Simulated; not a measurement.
**Debugging a many-body input for ZrSe2 (2H monolayer)**

Aim: the G0W0 gap of ZrSe2 (2H monolayer). The first input has a fault.

Program: an electronic-structure code. Level of theory: G0W0 on PBE, plane waves, PAW; PAW set soft_1. Results are calculated unless marked as measured.

**1. Starting point**

The cell holds 3 atoms: 1 Zr and 2 Se. Cell: a = 3.706 Å, b = 3.706 Å, c = 29.900 Å, α = 90.0°, β = 90.0°, γ = 120.0°. Vacuum lies along c.

Coordinates:

```cif
data_structure
_symmetry_space_group_name_H-M 'P 1'
_symmetry_Int_Tables_number 1
_cell_length_a 3.7065
_cell_length_b 3.7065
_cell_length_c 29.9000
_cell_angle_alpha 90.000
_cell_angle_beta 90.000
_cell_angle_gamma 120.000
_cell_volume 355.73
loop_
_atom_site_label
_atom_site_type_symbol
_atom_site_fract_x
_atom_site_fract_y
_atom_site_fract_z
_atom_site_occupancy
Zr1 Zr 0.33333 0.66667 0.50000 1
Se2 Se 0.66667 0.33333 0.55644 1
Se3 Se 0.66667 0.33333 0.44356 1
```

The structure was relaxed with PBE. The runs that relaxed it are not among those shown. The Coulomb interaction is cut off across the vacuum.

**2. First try**

The input, input.yaml:

```yaml
crystal:
  lattice:
    - [3.706453634, 0.0, 0.0]
    - [-1.853226817, 3.209883005, 0.0]
    - [0.0, 0.0, 29.9]
  atoms:
    - { symbol: Zr, position: [0.3333333333, 0.6666666667, 0.5] }
    - { symbol: Se, position: [0.6666666667, 0.3333333333, 0.5564375631] }
    - { symbol: Se, position: [0.6666666667, 0.3333333333, 0.4435624369] }
  periodic: [true, true, false]
kpoints:
  mp_grid: { grid: [3, 3, 1] }
hamiltonian:
  xc: pbe
  pseudopotentials: { kind: paw, paw: { folder: soft_1 } }
scf:
  occupations: { method: fixed }
gw:
  n_empty_bands: 375
  ecut_chi: 2
  qp_bands: [v2, c2]
  qp_kpoints: band_edges
  screening: { model: contour_deformation }
```

Command:

```console
dft run input.yaml --threads 4 --pin off --max-ram 17510MiB --backend cpu --events-out ev --progress --plain --runs-dir out
```

Numbers of over 12 decimals in the logs are rounded to 6 here.

The log of the run:

```text
Engine: dft, aarch64-unknown-linux-gnu
Pseudopotentials: kind: paw
Pseudopotential: Zr, paw, valence charge 12, recommended cutoff 420 eV (normal), soft_1/Zr.paw
Pseudopotential: Se, paw, valence charge 16, recommended cutoff 420 eV (normal), soft_1/Se.paw
Functional definition: PBE
  parameter kappa = 0.804
  parameter beta = 0.066725
  exchange = pbe_x(kappa = kappa, mu = beta*pi^2/3)
  correlation = pbe_c(beta = beta)
Crystal: 3 atoms, lattice volume = 355.729 Å³
Basis set: ecut = 420 eV, 6999 PW (Γ)
Bands: 27, of which v1, the nominal top of the filled ones, is band 22 counted from 1 (21 counted from 0)
Symmetry: 12 space group operations
Space group: P-6m2 (ITA 187), of the structure as read, at distance tolerance 7.1e-5 Å
k-points: 3 of 9 (time reversal used)
Non-local potential: Zr, projectors of the file, l = 0: 3, l = 1: 2, l = 2: 2, l = 3: 1
Non-local potential: Se, projectors of the file, l = 0: 2, l = 1: 2, l = 2: 3, l = 3: 1
PAW form: soft (Blöchl's): semilocal exchange-correlation on the pseudo side does not see the compensation charge
PAW one-centre angular grid: Zr, 590 points (default); XC on 64 Gauss nodes
PAW one-centre angular grid: Se, 590 points (default); XC on 64 Gauss nodes
Initial density: superposition of atomic densities (neutral atoms: chi_scale 0, normalization atom)
Initial wavefunctions: pseudopotential atomic-orbital guess
Functional: x = pbe(κ = 0.804, μ = 0.219515), c = pbe(β = 0.066725)
SCF iter   1: F=—  HF=-15126.089500 eV  |F-HF|=—  |Δ(HF+E_count)|=         —  Δρ=1.80e-2  dr2=1.84e0  ethr=3.10e-3  ⟨swp⟩=6.7  Hψ=344  notcnv=0  defer=9
preconditioner: auto → Resta (q_TF=auto, 1.926 Å⁻¹)  ε∞=1.9  [insulator: Δε(μ)=1.532 eV  Ē_g=8.161 eV  n_scr=18 (ndim 8)  ℏωp=7.9 eV  f_vac=0.757  ε∞_Penn≈1.9  vacuum switching on, ρ_ref=4.8e-3 e/Å³]
SCF iter   2: F=—  HF=-15125.688418 eV  |F-HF|=—  |Δ(HF+E_count)|=   4.01e-1  Δρ=9.19e-3  dr2=6.14e-1  ethr=3.10e-3  ⟨swp⟩=4.7  Hψ=197  notcnv=0  defer=8
SCF iter   3: F=—  HF=-15125.642039 eV  |F-HF|=—  |Δ(HF+E_count)|=   4.64e-2  Δρ=5.92e-3  dr2=2.82e-1  ethr=1.40e-3  ⟨swp⟩=3.7  Hψ=125  notcnv=0  defer=7
SCF iter   4: F=—  HF=-15125.604415 eV  |F-HF|=—  |Δ(HF+E_count)|=   3.76e-2  Δρ=2.03e-3  dr2=1.08e-2  ethr=6.41e-4  ⟨swp⟩=3.0  Hψ=136  notcnv=0  defer=8
SCF iter   5: F=—  HF=-15125.604735 eV  |F-HF|=—  |Δ(HF+E_count)|=   3.20e-4  Δρ=2.73e-4  dr2=5.34e-4  ethr=2.45e-5  ⟨swp⟩=3.0  Hψ=139  notcnv=0  defer=8
SCF iter   6: F=—  HF=-15125.604839 eV  |F-HF|=—  |Δ(HF+E_count)|=   1.04e-4  Δρ=1.13e-4  dr2=2.46e-5  ethr=1.21e-6  ⟨swp⟩=3.0  Hψ=161  notcnv=0  defer=8
SCF iter   7: F=—  HF=-15125.604852 eV  |F-HF|=—  |Δ(HF+E_count)|=   1.32e-5  Δρ=2.53e-5  dr2=1.24e-6  ethr=5.59e-8  ⟨swp⟩=4.0  Hψ=182  notcnv=0  defer=8
SCF iter   8: F=—  HF=-15125.604851 eV  |F-HF|=—  |Δ(HF+E_count)|=   5.25e-7  Δρ=8.41e-6  dr2=1.56e-7  ethr=2.83e-9  ⟨swp⟩=2.7  Hψ=159  notcnv=0  defer=8
SCF iter   9: F=-15125.604851 eV  HF=-15125.604851 eV  |F-HF|=1.55e-8  |Δ(HF+E_count)|=   1.94e-8  Δρ=2.46e-6  dr2=1.64e-8  ethr=2.27e-10  ⟨swp⟩=14.3  Hψ=385  notcnv=0
SCF 1 converged in 9 iterations: F = -15125.604851 eV  dr2 = 1.64e-8
[...]
NSCF: frozen V_eff on 3 k-points
G₀W₀ screening: q 1/3
[... further progress lines ...]
NSCF: frozen V_eff on 1 k-points
SCF converged after 9 iterations
Free energy (F): -15125.604851 eV
Harris-Foulkes:  -15125.604851 eV  (|F-HF|=1.55e-8)
Internal energy: -15125.604851 eV  (E = F + TS)
E sigma→0 (E₀):  -15125.604851 eV
Fermi energy:    -6.578020 eV
--- Per-component energies (eV) ---
  E_band       = -1525.966211
  E_kinetic    = 537.381169
  E_local      = -90395.445076  (includes V_loc(G=0)·N_el)
  E_nonlocal   = -635.317409
  E_hartree    = 44900.901503
  E_xc         = -325.513557
  E_vxc        = -364.222875  (∫ρ·V_xc dr)
  E_paw        = -7223.657957  (= ΣΔE_a)
  E_vpaw       = -470.180798  (= ΣTr[D̂ρ^β])
  E_aug_tail   = -0.000766  (compensation charges beyond the density's cutoff)
  E_ewald      = 38016.047242
  E_smearing   = -0.000000  (= −TS)
  E_closure    = -0.000000  (closes the sum)
  Σ components = -15125.604851   (vs F -15125.604851, Δ=0.00e0)
--- Band table (eV) ---
  k-point 0: bands = [... 18 lower, -7.4616, -6.6626, -6.5780, -6.5780, -4.2592, -2.7292, -2.7292, -2.5941, ... 1 higher]
  k-point 1: bands = [... 18 lower, -8.6278, -7.6062, -6.8636, -6.6205, -5.4331, -2.8595, -2.5764, -2.2216, ... 1 higher]
  k-point 2: bands = [... 18 lower, -8.7458, -8.5339, -7.7905, -6.8956, -4.7609, -3.4701, -1.7533, -1.7367, ... 1 higher]
--- G₀W₀: contour deformation, 7 samples at zero and on the imaginary axis and 1 off it, 9 q-points, 375 empty bands' worth ---
  eigenvalues of the whole cell's RPA ε∞ on this k-mesh (on a slab, of 1 + 4πα/V) = 1.1865, 4.1714, 4.1714; static W/v taken at q = 0 is 0.421392
  gw.qp_kpoints: band_edges: 3 of 3 stored k-points solved, in 1 pass; an edge of the gap read off the rows below is read off those points alone
  `?` marks the rows in doubt; gw_qp.tsv's column doubts and the gw_qp event give each row's grounds
    ik  band        ε_KS         Σx   Σc(E_QP)       V_xc       Z   E_QP_lin       E_QP  E_QP is
     0    21     -6.5780   -17.8056     1.9652   -15.8796  0.7701    -6.5389    -6.5388  root
     0    22     -6.5780   -17.8056     1.9652   -15.8796  0.7701    -6.5389    -6.5388  root
     0    23     -4.2592    -9.5400    -2.5341   -14.9314  0.7576    -1.9310    -1.4018  root ?
     0    24     -2.7292   -11.6810    -2.1346   -16.5203  0.7707    -0.5993    -0.0245  root ?
     1    21     -6.8636   -17.5148     2.1102   -15.1847  0.7685    -7.0870    -7.0836  root
     1    22     -6.6205   -16.9408     2.1073   -14.5546  0.7688    -6.9051    -6.8994  root
     1    23     -5.4331    -8.9811    -2.5113   -13.8658  0.7675    -3.3524    -3.0597  root ?
     1    24     -2.8595   -11.0095    -2.7687   -17.0450  0.7657    -0.0142     0.4073  root ?
     2    21     -7.7905   -16.8614     2.3755   -13.8849  0.7586    -8.4161    -8.3915  root
     2    22     -6.8956   -17.5798     2.2250   -15.1447  0.7634    -7.1088    -7.1057  root
     2    23     -4.7609    -9.9171    -2.3793   -15.1180  0.7628    -2.4998    -1.9393  root ?
     2    24     -3.4701    -9.6855    -3.0213   -16.1336  0.7547    -0.4380    -0.0433  root ?
```

The job ended after 32 s (4 threads of Arm Neoverse V2, shared host; peak memory 2.7 GiB; 2 min of CPU time).

Q: What is the fault?

The run ended normally, though the input holds a fault or crude settings.

The fault: screening cutoff of a few eV. Such a cutoff keeps only a few plane waves in the dielectric matrix, so local fields and the Coulomb hole are lost.

It printed a gap of 3.48 eV, which is an artefact of the settings.

**3. A better input**

G0W0 replaces the xc potential by the self-energy, built once from these orbitals. Only a window of levels is corrected, while the sums run over the empty bands that the input names. This step takes PAW set soft_1 files.

Edit input.yaml of step 2 so:

```diff
@@ -18,4 +18,4 @@
 gw:
-  n_empty_bands: 375
-  ecut_chi: 2
+  n_empty_bands: 320
+  ecut_chi: 54.0
   qp_bands: [v2, c2]
```

The log of the run:

```text
[...]
Crystal: 3 atoms, lattice volume = 355.729 Å³
Basis set: ecut = 420 eV, 6999 PW (Γ)
Bands: 27, of which v1, the nominal top of the filled ones, is band 22 counted from 1 (21 counted from 0)
Symmetry: 12 space group operations
[...]
k-points: 3 of 9 (time reversal used)
[...]
SCF iter   1: F=—  HF=-15126.089500 eV  |F-HF|=—  |Δ(HF+E_count)|=         —  Δρ=1.80e-2  dr2=1.84e0  ethr=3.10e-3  ⟨swp⟩=6.7  Hψ=344  notcnv=0  defer=9
[...]
SCF iter   9: F=-15125.604851 eV  HF=-15125.604851 eV  |F-HF|=1.55e-8  |Δ(HF+E_count)|=   1.94e-8  Δρ=2.46e-6  dr2=1.64e-8  ethr=2.27e-10  ⟨swp⟩=14.3  Hψ=385  notcnv=0
SCF 1 converged in 9 iterations: F = -15125.604851 eV  dr2 = 1.64e-8
[...]
NSCF: frozen V_eff on 3 k-points
G₀W₀ screening: q 1/3
[... further progress lines ...]
[...]
SCF converged after 9 iterations
Free energy (F): -15125.604851 eV
[...]
0    21     -6.5780   -17.8056     1.8037   -15.8796  0.6805    -6.7013    -6.7004  root
     0    22     -6.5780   -17.8056     1.8037   -15.8796  0.6805    -6.7013    -6.7004  root
     0    23     -4.2592    -9.5400    -4.8298   -14.9314  0.6721    -3.6685    -3.6976  root
     0    24     -2.7292   -11.6810    -4.1057   -16.5203  0.6869    -1.9428    -1.9957  root
     1    21     -6.8636   -17.5148     2.0675   -15.1847  0.6772    -7.1314    -7.1262  root
     1    22     -6.6205   -16.9408     2.1153   -14.5546  0.6814    -6.8966    -6.8913  root
     1    23     -5.4331    -8.9811    -4.3646   -13.8658  0.6891    -4.8912    -4.9129  root
     1    24     -2.8595   -11.0095    -5.2542   -17.0450  0.7025    -1.9834    -2.0782  root
     2    21     -7.7905   -16.8614     2.5906   -13.8849  0.6179    -8.1409    -8.1764  root
     2    22     -6.8956   -17.5798     2.2000   -15.1447  0.6721    -7.1348    -7.1307  root
     2    23     -4.7609    -9.9171    -4.5712   -15.1180  0.6796    -4.0950    -4.1312  root
     2    24     -3.4701    -9.6855    -5.7144   -16.1336  0.7261    -2.6560    -2.7364  root
[key lines of the parts left out:]
Fermi energy:    -6.578020 eV
```

Run time: 29 s. Hardware: 4 threads; peak memory 2.3 GiB; 1.8 min of CPU time.

Numbers from this step:

- bands summed: 342
- plane waves in the screening matrix: 311
- q-points in the mesh: 9
- G0W0 gap on the mesh: 1.787 eV
- k of the valence top: 0, 0, 0
- k of the conduction bottom: 0, 0.3333, 0
- starting gap on the mesh: 1.145 eV
- Z at the valence top: 0.6805
- Z at the conduction bottom: 0.6891
- least direct G0W0 gap on the computed points: 1.978 eV

The gap on the mesh goes from 1.14 eV to 1.79 eV, a correction of +0.64 eV. Between the two edge states, bare exchange in place of the xc potential would open the gap by 6.81 eV, and correlation takes back 6.17 eV.

**4. Results**

```yaml
first_try: converged after 32 s
better_run: G0W0 gap on the mesh 1.79 eV (3×3×1 mesh, 320 empty bands, screening to 54 eV, PAW set soft_1 files)
```

**Reading.** The second run differs in: empty bands and screening cutoff (eV). Bands and cutoff are finite, so the gap is not at the basis limit. The miss can reach some tenths of an eV and take either sign; the mesh is an error of its own. Mesh or cutoff lie under what a gap needs, so these runs test behaviour and cost; their gaps are not to be quoted. The mesh in the plane is coarse for a sheet; gap and any exciton binding can still move on denser ones. The many-body steps are scalar-relativistic: spin-orbit coupling is not in them.

[Paths, hosts, dates, memory and timing lines, banners, echoed tables and standing remarks are left out of the program output.]

[Logs are printed without paths, hosts, clocks, repeated set-up lines and the standing remarks that a program may print on its own settings, such as how far it seeks lower states.]

[Runs of the session that timed out or met a known fault of the program may be left out.]

[Cells called generated may have been cut or substituted from an entry of the Crystallography Open Database or the Materials Project.]

[Hosts, paths, dates, database ids (printed as entryN), source tags and the programs' standing remarks are cut or masked in the printed files.]
